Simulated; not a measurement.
# Simulated STM of Cu(111)-(2x2)-H, fcc site, part 3 of 3

Aim: Tersoff-Hamann images and vacuum spectra of Cu(111)-(2x2)-H, fcc site.

Plane-wave DFT, PBE-D3(BJ), built-in PAW (the session's first sound run).

So far, work function, upper face (eV): step 2 (relaxing the slab) 4.75; step 3 (band densities for the images) 4.80.

## (4) Another functional: hamiltonian.xc = "rpbe"

This step: plane-wave DFT, RPBE, built-in PAW; Tersoff-Hamann images, but for the change named below.

The geometry is kept and the functional is RPBE; other changes against the main runs: but for the change named below files and no dispersion term, which doesn't act on the electrons.

input.yaml reads:

```yaml
crystal:
  lattice:
    - [5.1053109602, 0.0, 0.0]
    - [2.5526554801, 4.4213289857, 0.0]
    - [0.0, 0.0, 24.0215722815]
  atoms:
    - { symbol: Cu, position: [0.0, 0.0, 0.3538486116] }
    - { symbol: Cu, position: [0.0, 0.5, 0.3538486116] }
    - { symbol: Cu, position: [0.5, 0.0, 0.3538486116] }
    - { symbol: Cu, position: [0.5, 0.5, 0.3538486116] }
    - { symbol: Cu, position: [0.1666666667, 0.1666666667, 0.4406137262] }
    - { symbol: Cu, position: [0.1666666667, 0.6666666667, 0.4406137262] }
    - { symbol: Cu, position: [0.6666666667, 0.1666666667, 0.4406137262] }
    - { symbol: Cu, position: [0.6666666667, 0.6666666667, 0.4406137262] }
    - { symbol: Cu, position: [0.3333025618, 0.3333025618, 0.5245237718] }
    - { symbol: Cu, position: [0.3333025618, 0.8333948764, 0.5245237718] }
    - { symbol: Cu, position: [0.8333948764, 0.3333025618, 0.5245237718] }
    - { symbol: Cu, position: [0.8333333333, 0.8333333333, 0.527541464] }
    - { symbol: Cu, position: [0.0001928119, 0.0001928119, 0.6117804839] }
    - { symbol: Cu, position: [0.0001928119, 0.4996143762, 0.6117804839] }
    - { symbol: Cu, position: [0.4996143762, 0.0001928119, 0.6117804839] }
    - { symbol: Cu, position: [0.5, 0.5, 0.6084454424] }
    - { symbol: H, position: [0.1666666667, 0.1666666667, 0.6498524059] }
kpoints:
  mp_grid: { grid: [12, 12, 1] }
hamiltonian:
  xc: rpbe
scf:
  occupations: { method: fermi_dirac, width: 0.05 }
  convergence: { dr2_threshold: 1.0e-09 }
  n_extra_bands: 33
efield:
  axis: 3
  dipole_correction: true
  ramp_position: 0.97
  ramp_width: 0.06
output:
  band_densities: [{ e_range: [-1.0, 0] }, { e_range: [0, 1.0] }]
  write_potential: true
  write_density: true
  volumetric_format: npy
basis:
  ecutwfc: "600 eV"
```

Launch:

```bash
dft run input.yaml --threads 4 --pin off --max-ram 12288MiB --backend cpu --events-out ev --progress --plain --runs-dir out
```

Numbers of over 12 decimals in the logs are rounded to 6 here.

The log of the run:

```text
[...]
Crystal: 17 atoms, lattice volume = 542.221 Å³
Basis set: ecut = 600 eV, 18113 PW (Γ)
Bands: 186, of which v1, the nominal top of the filled ones, is band 153 counted from 1 (152 counted from 0)
Symmetry: 6 space group operations
[...]
k-points: 19 of 144 (time reversal used)
[...]
SCF iter   1: F=—  HF=-106098.656771 eV  |F-HF|=—  |Δ(HF+E_count)|=         —  Δρ=6.00e-3  dr2=2.07e-1  ethr=1.77e-3  p=0.026 e·Å  D=8.68e-3 V/Å  ΔV_dip=-0.21 eV  dr2_dipole=1.38e-2  V_vac-E_F(+/−)=4.43/4.64 eV  ⟨swp⟩=6.5  Hψ=14074  notcnv=0  defer=315
[...]
SCF iter  14: F=-106098.658164 eV  HF=-106098.658164 eV  |F-HF|=5.53e-10  |Δ(HF+E_count)|=  4.37e-11  Δρ=1.80e-7  dr2=1.70e-10  ethr=1.00e-12  p=0.001 e·Å  D=3.09e-4 V/Å  ΔV_dip=-0.01 eV  dr2_dipole=3.46e-12  V_vac-E_F(+/−)=4.64/4.65 eV  ⟨swp⟩=15.9  Hψ=16358  notcnv=0
SCF 1 converged in 14 iterations: F = -106098.658164 eV  dr2 = 1.70e-10
[...]
SCF converged after 14 iterations
Free energy (F): -106098.658164 eV
[...]
Internal energy: -106098.613614 eV  (E = F + TS)
E sigma→0 (E₀):  -106098.635889 eV
Entropy (-TS):   -0.044550 eV (-2.621 meV/atom)
Fermi energy:    2.945662 eV
Dipole field:    D = 0.000311 V/Å  (p = 0.000932 e·Å, saw-weighted, corrected)
Work function:   Φ+ = 4.6404 eV   Φ− = 4.6479 eV
[...]
--- Band table (eV; the first three rows and the last of 19) ---
  k-point 0: bands = [... 149 lower, 2.6513, 2.6513, 2.6958, 3.3344, 3.6904, 3.6904, 3.9747, 4.2639, ... 29 higher]
  k-point 1: bands = [... 149 lower, 2.4263, 2.6792, 2.7521, 3.0717, 3.4061, 3.5705, 3.8945, 4.2124, ... 29 higher]
  k-point 2: bands = [... 149 lower, 2.2747, 2.6142, 2.7269, 2.9349, 3.3777, 3.4259, 3.6180, 4.2401, ... 29 higher]
  k-point 18: bands = [... 149 lower, 1.3618, 1.9912, 2.2909, 2.2982, 3.6513, 4.3879, 4.3925, 5.8649, ... 29 higher]
--- Band densities, each state counted as filled ---
  window                                       electrons  max residual (eV)  cut levels
  e_range: [-1, 0]                              6.138889             9.8e-7           0
  e_range: [0, 1]                               4.736111             5.0e-4           0
```

Elapsed: 1.7 min, on 4 threads of Intel Xeon Platinum 8375C at 2.90GHz (Ice Lake), shared host; peak memory 5.2 GiB; 6.6 min of CPU time.

Numbers from this step:

```
energy at zero smearing   : -106098.6359 eV
work function, upper face : 4.640 eV
dipole along the normal   : 9.32e-4 e·Å
decay constant at -1 V    : 1.214 Å⁻¹
decay constant at +1 V    : 1.091 Å⁻¹
```

Tip height over the top atom over a1 and a2. Constant current at the density 9.766e-06 e/Å^3, sample bias -1 V.

Ten even steps from '_' (3.478 Å) to '@' (3.528 Å):
```
++++++++==========++++++****##%%%%%%%%%%##****
**++++======----======++++**##%%@@@@@@@@%%##**
##**++==----::::::--====++**##%%@@@@@@@@@@%%##
##**++==--::::::::::::--==++**##@@@@@@@@@@@@%%
%%**++==--::..........::--==++##%%@@@@@@@@@@%%
%%##++==--::....____....::--++**##%%@@@@@@@@%%
%%##++==--::..________....::--++**##%%@@@@@@%%
##**++==--::..__________....::==++**####%%%%%%
##**++==--::..____________....::--++++**######
****++==--::..______________....::--==++******
**++++==--::..________________....::--==++++**
++++++==--::..__________________....::--==++++
++++++==--::....__________________....::====++
++++++====--::..____________________..::--==++
++++++++==--::....__________________..::::====
++++++++++==--::......____________....::::--==
++++****++++==--::::..................::::--==
++++******++++==----::::::::::::::::::::--====
++++********++++====----------------------====
++++**********++++==========================++
++++++********++++++++++++++++++++++++++++++++
++++++++++++++++++++++++++******####******++++
++++++++++++++++++++++++****####%%%%%%####**++
```
Columns: a1 from 0 to 0.978; rows upwards: a2 from 0 to 0.978.

Tip height over the top atom over a1 and a2. Constant current at the density 2.161e-05 e/Å^3, sample bias +1 V.

Values in Å, 12 rows by 16 columns, each cell a mean:
```
3.505 3.494 3.484 3.478 3.475 3.477 3.483 3.492 3.503 3.517 3.527 3.535 3.537 3.534 3.526 3.515
3.520 3.509 3.496 3.487 3.481 3.480 3.483 3.491 3.501 3.515 3.527 3.536 3.542 3.543 3.538 3.529
3.529 3.519 3.508 3.498 3.490 3.486 3.486 3.491 3.499 3.510 3.521 3.531 3.539 3.542 3.541 3.536
3.529 3.523 3.514 3.505 3.499 3.494 3.493 3.494 3.498 3.505 3.512 3.521 3.529 3.534 3.535 3.533
3.520 3.517 3.511 3.506 3.502 3.499 3.497 3.498 3.499 3.501 3.504 3.509 3.514 3.519 3.522 3.522
3.505 3.504 3.502 3.500 3.498 3.498 3.499 3.499 3.499 3.499 3.499 3.499 3.500 3.503 3.505 3.506
3.491 3.491 3.490 3.489 3.489 3.492 3.495 3.498 3.499 3.499 3.496 3.493 3.490 3.490 3.490 3.490
3.480 3.480 3.480 3.480 3.481 3.484 3.489 3.495 3.498 3.499 3.497 3.492 3.487 3.482 3.480 3.480
3.474 3.474 3.474 3.474 3.476 3.479 3.484 3.491 3.497 3.501 3.501 3.497 3.490 3.484 3.478 3.475
3.475 3.473 3.472 3.472 3.473 3.477 3.482 3.491 3.498 3.506 3.508 3.506 3.500 3.493 3.484 3.478
3.482 3.477 3.473 3.472 3.473 3.477 3.483 3.492 3.501 3.511 3.517 3.518 3.514 3.507 3.496 3.488
3.494 3.485 3.478 3.474 3.474 3.477 3.483 3.492 3.503 3.515 3.524 3.529 3.529 3.523 3.513 3.502
```
Columns: a1 from 0 to 0.978; rows upwards: a2 from 0 to 0.978.

The work function comes to 4.64 eV, -0.16 eV from the first level.

## (5) Another functional: hamiltonian.xc = "lda"

This step: plane-wave DFT, LDA, built-in PAW; Tersoff-Hamann images, but for the change named below.

The geometry is kept and the functional is LDA; other changes against the main runs: but for the change named below files and no dispersion term, which doesn't act on the electrons.

Edit input.yaml of step 4 so:

```diff
@@ -26,3 +26,3 @@
 hamiltonian:
-  xc: rpbe
+  xc: lda
 scf:
```

The log of the run:

```text
[...]
Crystal: 17 atoms, lattice volume = 542.221 Å³
Basis set: ecut = 600 eV, 18113 PW (Γ)
Bands: 186, of which v1, the nominal top of the filled ones, is band 153 counted from 1 (152 counted from 0)
Symmetry: 6 space group operations
[...]
k-points: 19 of 144 (time reversal used)
[...]
SCF iter   1: F=—  HF=-104902.193321 eV  |F-HF|=—  |Δ(HF+E_count)|=         —  Δρ=1.41e-2  dr2=6.01e-1  ethr=1.77e-3  p=0.026 e·Å  D=8.68e-3 V/Å  ΔV_dip=-0.21 eV  dr2_dipole=1.20e-3  V_vac-E_F(+/−)=4.89/5.10 eV  ⟨swp⟩=6.7  Hψ=14319  notcnv=0  defer=336
[...]
SCF iter  15: F=-104902.071725 eV  HF=-104902.071725 eV  |F-HF|=3.93e-10  |Δ(HF+E_count)|=   1.35e-9  Δρ=2.95e-7  dr2=5.15e-10  ethr=1.00e-12  p=0.003 e·Å  D=9.71e-4 V/Å  ΔV_dip=-0.02 eV  dr2_dipole=7.39e-11  V_vac-E_F(+/−)=5.15/5.17 eV  ⟨swp⟩=16.7  Hψ=16304  notcnv=0
SCF 1 converged in 15 iterations: F = -104902.071725 eV  dr2 = 5.15e-10
[...]
SCF converged after 15 iterations
Free energy (F): -104902.071725 eV
[...]
Internal energy: -104902.029181 eV  (E = F + TS)
E sigma→0 (E₀):  -104902.050453 eV
Entropy (-TS):   -0.042544 eV (-2.503 meV/atom)
Fermi energy:    2.402740 eV
Dipole field:    D = 0.000978 V/Å  (p = 0.002931 e·Å, saw-weighted, corrected)
Work function:   Φ+ = 5.1504 eV   Φ− = 5.1739 eV
[...]
--- Band table (eV; the first three rows and the last of 19) ---
  k-point 0: bands = [... 149 lower, 2.1366, 2.1366, 2.1791, 2.8095, 3.1560, 3.1560, 3.4340, 3.7138, ... 29 higher]
  k-point 1: bands = [... 149 lower, 1.9024, 2.1574, 2.2312, 2.5316, 2.8718, 3.0307, 3.3597, 3.6711, ... 29 higher]
  k-point 2: bands = [... 149 lower, 1.7229, 2.0805, 2.1923, 2.4084, 2.8428, 2.8816, 3.0745, 3.7063, ... 29 higher]
  k-point 18: bands = [... 149 lower, 0.7998, 1.4429, 1.7316, 1.7395, 3.1242, 3.8258, 3.8264, 5.3548, ... 29 higher]
--- Band densities, each state counted as filled ---
  window                                       electrons  max residual (eV)  cut levels
  e_range: [-1, 0]                              6.055556             7.2e-7           0
  e_range: [0, 1]                               4.902778             2.2e-4           0
```

It took 1.9 min on 4 threads; peak memory 5.2 GiB; 7.5 min of CPU time.

This step gave:

```yaml
energy_at_zero_smearing: -104902.0505 eV
work_function_upper_face: 5.150 eV
work_function_lower_face: 5.174 eV
dipole_along_the_normal: 0.002931 e·Å
decay_constant_at_minus_1_v: 1.282 Å⁻¹
decay_constant_at_plus_1_v: 1.167 Å⁻¹
step_between_the_vacuum_levels: -0.02350 eV
```

Tip height over the top atom over a1 and a2. Constant current at the density 6.808e-06 e/Å^3, sample bias -1 V.

Values in Å, 12 rows by 16 columns, each cell a mean:
```
3.508 3.504 3.501 3.500 3.499 3.500 3.501 3.503 3.506 3.512 3.517 3.520 3.521 3.520 3.516 3.511
3.513 3.506 3.500 3.495 3.492 3.492 3.493 3.497 3.502 3.509 3.516 3.522 3.525 3.525 3.523 3.518
3.516 3.509 3.500 3.494 3.489 3.486 3.486 3.489 3.494 3.502 3.509 3.517 3.523 3.525 3.525 3.521
3.516 3.510 3.501 3.494 3.488 3.484 3.482 3.483 3.487 3.493 3.500 3.508 3.515 3.520 3.521 3.519
3.513 3.508 3.501 3.494 3.488 3.483 3.481 3.481 3.482 3.486 3.490 3.498 3.505 3.510 3.514 3.514
3.508 3.505 3.500 3.494 3.488 3.483 3.481 3.480 3.480 3.482 3.484 3.489 3.494 3.501 3.506 3.508
3.505 3.504 3.500 3.495 3.489 3.484 3.482 3.480 3.480 3.480 3.481 3.484 3.488 3.493 3.499 3.503
3.504 3.505 3.503 3.499 3.492 3.487 3.484 3.482 3.482 3.482 3.482 3.483 3.485 3.489 3.496 3.501
3.504 3.507 3.507 3.505 3.499 3.493 3.490 3.487 3.487 3.487 3.487 3.487 3.488 3.490 3.495 3.500
3.504 3.508 3.510 3.509 3.506 3.501 3.497 3.495 3.495 3.495 3.495 3.495 3.495 3.495 3.497 3.501
3.504 3.507 3.509 3.509 3.508 3.506 3.503 3.502 3.502 3.504 3.505 3.505 3.504 3.503 3.502 3.503
3.505 3.504 3.504 3.504 3.504 3.504 3.504 3.505 3.507 3.511 3.513 3.515 3.515 3.513 3.510 3.507
```
Columns: a1 from 0 to 0.978; rows upwards: a2 from 0 to 0.978.

Tip height over the top atom over a1 and a2. Constant current at the density 1.499e-05 e/Å^3, sample bias +1 V.

Ten even steps from '0' (3.466 Å) to '9' (3.545 Å):
```
43211000112346788888765
54321101112346788999876
65432111122346789999987
76543221122345688999998
87654322223345678999998
87655433333345677899998
87765443333345567788988
77665544444444556778888
76665544444444455666777
66555444444444445555666
44444444444444444444444
33333334444444443333333
22222233344444443332222
11111222334444443322211
11111112233444443321111
00000011223444443321110
00000001123344444322100
00000000122344554432110
00000000112345555543211
10000000112345666554321
21000000112345667665432
32100000112346677776543
43210000112346778887654
```
Columns: a1 from 0 to 0.978; rows upwards: a2 from 0 to 0.978.

The work function comes to 5.15 eV, +0.35 eV from the first level.

## (6) The same run with other settings

This step: plane-wave DFT, PBE-D3(BJ), built-in PAW; Tersoff-Hamann images.

A run with a changed input: it repeats the earlier run that gave the images with kpoints.mp_grid.grid from [12, 12, 1] to [4, 4, 1]; its output block differs too.

Edit input.yaml of step 5 so:

```diff
@@ -24,5 +24,6 @@
 kpoints:
-  mp_grid: { grid: [12, 12, 1] }
+  mp_grid: { grid: [4, 4, 1] }
 hamiltonian:
-  xc: lda
+  xc: pbe
+  dispersion: d3bj
 scf:
```

The log of the run:

```text
[...]
Crystal: 17 atoms, lattice volume = 542.221 Å³
Basis set: ecut = 600 eV, 18113 PW (Γ)
Bands: 186, of which v1, the nominal top of the filled ones, is band 153 counted from 1 (152 counted from 0)
Symmetry: 6 space group operations
[...]
k-points: 4 of 16 (time reversal used)
[...]
SCF iter   1: F=—  HF=-106021.957883 eV  |F-HF|=—  |Δ(HF+E_count)|=         —  Δρ=3.12e-3  dr2=2.56e-1  ethr=1.77e-3  p=0.026 e·Å  D=8.68e-3 V/Å  ΔV_dip=-0.21 eV  dr2_dipole=8.14e-2  V_vac-E_F(+/−)=4.58/4.79 eV  ⟨swp⟩=6.5  Hψ=2986  notcnv=0  defer=74
[...]
SCF iter  14: F=-106021.961635 eV  HF=-106021.961635 eV  |F-HF|=1.46e-11  |Δ(HF+E_count)|=   1.53e-9  Δρ=1.46e-7  dr2=1.26e-10  ethr=1.00e-12  p=0.002 e·Å  D=7.37e-4 V/Å  ΔV_dip=-0.02 eV  dr2_dipole=1.35e-11  V_vac-E_F(+/−)=4.80/4.82 eV  ⟨swp⟩=15.5  Hψ=3348  notcnv=0
SCF 1 converged in 14 iterations: F = -106021.961635 eV  dr2 = 1.26e-10
[...]
SCF converged after 14 iterations
Free energy (F): -106021.961635 eV
[...]
Internal energy: -106021.897968 eV  (E = F + TS)
E sigma→0 (E₀):  -106021.929802 eV
Entropy (-TS):   -0.063667 eV (-3.745 meV/atom)
Fermi energy:    2.767099 eV
Dipole field:    D = 0.000740 V/Å  (p = 0.002218 e·Å, saw-weighted, corrected)
Work function:   Φ+ = 4.8032 eV   Φ− = 4.8210 eV
[...]
--- Band table (eV) ---
  k-point 0: bands = [... 149 lower, 2.5254, 2.5254, 2.5595, 3.2034, 3.5622, 3.5622, 3.8468, 4.1222, ... 29 higher]
  k-point 1: bands = [... 149 lower, 1.9452, 2.5820, 2.6427, 2.7644, 3.1322, 3.2233, 3.5066, 4.2459, ... 29 higher]
  k-point 2: bands = [... 149 lower, 1.7492, 2.5653, 2.6819, 2.8826, 3.2422, 3.4457, 3.6567, 4.4461, ... 29 higher]
  k-point 3: bands = [... 149 lower, 1.4557, 1.5701, 2.2849, 2.6039, 3.0706, 4.2403, 4.8748, 5.0020, ... 29 higher]
--- Band densities, each state counted as filled ---
  window                                       electrons  max residual (eV)  cut levels
  e_range: [-1, 0]                              5.750000             1.8e-6           0
  e_range: [0, 1]                               4.875000             3.8e-4           0
```

Wall time 29 s (4 threads); peak memory 2.8 GiB; 90 s of CPU time.

| quantity | this run | earlier run | difference |
| --- | --- | --- | --- |
| work function, upper face (eV) | 4.803 | 4.802 | 0.0016 |
| dipole along the normal (e·Å) | 0.002218 | 0.002050 | 1.7e-4 |
| decay constant at -1 V (Å⁻¹) | 1.225 | 1.236 | -0.011 |
| corrugation at -1 V, setpoint from 3.5 Å (Å) | 0.04699 | 0.04949 | -0.0025 |
| decay constant at +1 V (Å⁻¹) | 1.120 | 1.116 | 0.0043 |
| corrugation at +1 V, setpoint from 3.5 Å (Å) | 0.05954 | 0.07139 | -0.012 |

What moves beyond 0.01 in its unit (for the dipole 0.5 % and 5e-5 e·Å, for corrugations under 0.1 Å a tenth of their size): dipole along the normal (+0.000168 e·Å), corrugation at +1 V, setpoint from 3.5 Å (-0.0119 Å) and decay constant at -1 V (-0.0111 Å⁻¹).

The change shows in the results, which are not taken further.

## (7) A changed input

An input spoilt on purpose, to show how the run answers: it repeats the earlier run that gave the images with efield.amplitude to 0 and efield.dipole_correction from true to false, and scf.max_iter set to 50; its output block differs too.

Edit input.yaml of step 6 so:

```diff
@@ -24,3 +24,3 @@
 kpoints:
-  mp_grid: { grid: [4, 4, 1] }
+  mp_grid: { grid: [12, 12, 1] }
 hamiltonian:
@@ -32,7 +32,9 @@
   n_extra_bands: 33
+  max_iter: 50
 efield:
   axis: 3
-  dipole_correction: true
+  dipole_correction: false
   ramp_position: 0.97
   ramp_width: 0.06
+  amplitude: 0
 output:
```

The log of the run:

```text
Error: invalid value for `efield.amplitude`: is zero with dipole_correction: false — the section would apply nothing; set a non-zero amplitude, enable dipole_correction, or remove the block
```

The job ended after 0.02 s (4 threads; peak memory 0.041 GiB).

The program refused the input before any cycle.

The program's message: “Error: invalid value for `efield.amplitude`: is zero with dipole_correction: false — the section would apply nothing; set a non-zero amplitude, enable dipole_correction, or remove the block”

The fault put into the input: a field block that applies nothing.

## (8) Summary of results

| Property | Result |
| --- | --- |
| work function | 4.80 eV |
| filled states, sample bias -0.3 V, setpoint the mean density at 3.5 Å | corrugation 0.13 Å, highest 1.5 Å off the nearest upper atom (Cu) |
| filled states, sample bias -1 V, setpoint the mean density at 3.5 Å | corrugation 0.049 Å, highest 1.5 Å off the nearest upper atom (Cu) |
| filled states, sample bias -2 V, setpoint the mean density at 3.5 Å | corrugation 0.064 Å, highest over H |
| empty states, sample bias +0.3 V, setpoint the mean density at 3.5 Å | corrugation 0.22 Å, highest over H |
| empty states, sample bias +1 V, setpoint the mean density at 3.5 Å | corrugation 0.071 Å, highest 1.5 Å off the nearest upper atom (Cu) |
| empty states, sample bias +2 V, setpoint the mean density at 3.5 Å | corrugation 0.18 Å, highest 1.5 Å off the nearest upper atom (Cu) |

What this shows: The bright spots lie over a site between the upper atoms or, by bias and height, over H in the filled states and over H or, by bias and height, over a site between the upper atoms in the empty states, with corrugations from 0.049 to 0.22 Å. Between 3 and 5 Å the density falls as exp(−2κz) with κ from 1.08 to 1.27 Å⁻¹, so the current drops by a factor of 8.7 to 13 per ångström. The Tersoff-Hamann model takes an s-wave tip and leaves out forces between tip and sample. The in-plane cell was held at the value typed in, not relaxed.

[Logs are printed without paths, hosts, clocks, repeated set-up lines and the standing remarks that a program may print on its own settings, such as how far it seeks lower states.]

[Hosts, paths, dates, database ids (printed as entryN), source tags and the programs' standing remarks are cut or masked in the printed files.]
